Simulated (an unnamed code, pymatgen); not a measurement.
**Powder indexing, worked**

Radiation: X-rays of λ = 1 Å. One phase. Its formula is Mn2CuSe3Br.

Calculated pattern (pymatgen): kinematic powder X-ray diffraction, neutral independent atoms without anomalous dispersion, Lorentz-polarisation factor of an unpolarised beam without monochromator, isotropic B of 1.33 Å² (Br), 1.41 Å² (Se), 1.33 Å² (Cu) and 1.52 Å² (Mn). Listed are all lines between 0° and 20°.

2θ in degrees (relative intensity): 10.188 (8.9), 11.453 (6.8), 11.476 (2.3), 11.478 (9.1), 11.482 (2.8), 14.418 (4.3), 14.682 (5.6), 17.672 (87), 17.698 (100), 17.884 (85), 17.920 (89), 18.443 (3.3), 18.471 (1.3), 18.479 (2.8), 18.488 (4.7)

Find the lattice, the cell and the symmetry.

The lines index on triclinic axes, where 1/d² = h²a*² + k²b*² + l²c*² + 2kl b*c* cos α* + 2hl a*c* cos β* + 2hk a*b* cos γ*. Least squares over the listed lines gives a*² = 0.039995, b*² = 0.039820, c*² = 0.031533, 2b*c* cos α* = 0.031368, 2a*c* cos β* = 0.031505 and 2a*b* cos γ* = 0.016827 Å⁻².

```
2θ (°)  1/d² obs     hkl  1/d² calc
10.188   0.03153     001    0.03153
11.453   0.03982     010    0.03982
11.476   0.03998  0 1 -1    0.03999
11.478   0.04000     100    0.04000
11.482   0.04003  1 0 -1    0.04002
14.418   0.06299  1 -1 0    0.06299
14.682   0.06531  1 1 -1    0.06530
17.672   0.09438  -1 1 1    0.09439
17.698   0.09466  1 -1 1    0.09466
17.884   0.09664     110    0.09664
17.920   0.09703  1 1 -2    0.09703
18.443   0.10272     011    0.10272
18.471   0.10303     101    0.10303
18.479   0.10312  1 0 -2    0.10312
18.488   0.10322  0 1 -2    0.10322
```

Cell: a = 5.5801 Å, b = 5.5894 Å, c = 6.8507 Å, α = 113.48°, β = 113.55°, γ = 91.03°; volume 175.6 Å³. Any other cell of this lattice indexes as well.

In the true structure no condition holds for general hkl: the lattice is primitive. The space group sets no further condition on zones or rows. Absences alone leave P1 and P-1; intensities must choose among them.

In the model, 1 formula unit of Mn2CuSe3Br fills the cell, 25.1 Å³ a site, density 4.64 g/cm³.

The pattern was computed from this structure, Mn2CuSe3Br, P1 (no. 1):

```csv
site,atom,x,y,z
1a,Br,0.8736,0.3732,0.2489
1a,Se,0.4021,0.8947,0.2674
1a,Se,0.1171,0.1187,0.7452
1a,Se,0.6288,0.6089,0.7476
1a,Cu,0.4537,0.5154,0.9811
1a,Mn,0.0124,0.9789,0.9998
1a,Mn,0.2748,0.7643,0.5164
```

A made-up structure: cell and coordinates come from a PBE relaxation of a made-up starting structure.

Wall times of the underlying runs (Mn2CuSe3Br), all on 4 threads of AMD EPYC 9B14 (Zen 4), shared host:

| program | run | level | atoms | k-mesh | cutoff | wall time |
| --- | --- | --- | --- | --- | --- | --- |
| pymatgen | X-ray powder pattern | – | – | – | – | 1.3 s |
| unnamed code | cell relaxation | PBE, spin-polarised | 7 | 5×5×5 | 420 eV | 4.2 min |

[Logs are printed without paths, hosts, clocks, repeated set-up lines and the standing remarks that a program may print on its own settings, such as how far it seeks lower states.]

[A formula made up here can match a known compound.]
